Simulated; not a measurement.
Records of electronic-structure calculations.

```
! title: Simulated STM of Pt(531)
! method: plane-wave DFT, PBE, built-in PAW; Tersoff-Hamann images (and 1 further level or step)
! program: unnamed code
! settings of one run: cutoff 420 eV, 14×14×1 k-mesh, Fermi-Dirac occupations, smearing width 0.05 eV, surface Pt(531), biases (-0.2, -0.7, -1.5, 0.2, 0.7, 1.5) V, heights (3, 4.5) Å, PAW set soft 2
! cost: 4 runs, 8.9 min in all on 4 threads of Arm Neoverse V1, shared host (the runs of this entry)
! notes: The program’s warnings: xc potential rough in thin density. The in-plane cell was held at the value typed in, not relaxed. Spin-orbit coupling is left out, which matters for the bands of elements this heavy.
! work function: 5.42 eV
! filled states, sample bias -0.2 V, setpoint the mean density at 3 Å: corrugation 0.98 Å, highest over Pt
! filled states, sample bias -0.2 V, setpoint the mean density at 4.5 Å: corrugation 0.47 Å, highest over Pt
! filled states, sample bias -0.7 V, setpoint the mean density at 3 Å: corrugation 0.89 Å, highest over Pt
! filled states, sample bias -0.7 V, setpoint the mean density at 4.5 Å: corrugation 0.46 Å, highest over Pt
! filled states, sample bias -1.5 V, setpoint the mean density at 3 Å: corrugation 0.80 Å, highest over Pt
! filled states, sample bias -1.5 V, setpoint the mean density at 4.5 Å: corrugation 0.42 Å, highest over Pt
! empty states, sample bias +0.2 V, setpoint the mean density at 3 Å: corrugation 1.0 Å, highest over Pt
! empty states, sample bias +0.2 V, setpoint the mean density at 4.5 Å: corrugation 0.56 Å, highest over Pt
! empty states, sample bias +0.7 V, setpoint the mean density at 3 Å: corrugation 0.92 Å, highest over Pt
! empty states, sample bias +0.7 V, setpoint the mean density at 4.5 Å: corrugation 0.50 Å, highest over Pt
! empty states, sample bias +1.5 V, setpoint the mean density at 3 Å: corrugation 0.78 Å, highest over Pt
! empty states, sample bias +1.5 V, setpoint the mean density at 4.5 Å: corrugation 0.36 Å, highest over Pt
CELL_PARAMETERS angstrom
4.80100 0.00000 0.00000
-0.80017 4.73385 0.00000
0.00000 0.00000 23.62601
ATOMIC_POSITIONS crystal
Pt 0.77143 0.62857 0.35977
Pt 0.02857 0.17143 0.38782
Pt 0.28571 0.71429 0.41586
Pt 0.54044 0.25623 0.44025
Pt 0.79456 0.79891 0.47359
Pt 0.04957 0.34199 0.50264
Pt 0.31206 0.89599 0.52849
Pt 0.56845 0.44597 0.56197
Pt 0.80890 0.97896 0.59506
Pt 0.07699 0.52667 0.61555
Pt 0.32046 0.06255 0.63760
```

[Logs are printed without paths, hosts, clocks, repeated set-up lines and the standing remarks that a program may print on its own settings, such as how far it seeks lower states.]

[Hosts, paths, dates, database ids (printed as entryN), source tags and the programs' standing remarks are cut or masked in the printed files.]
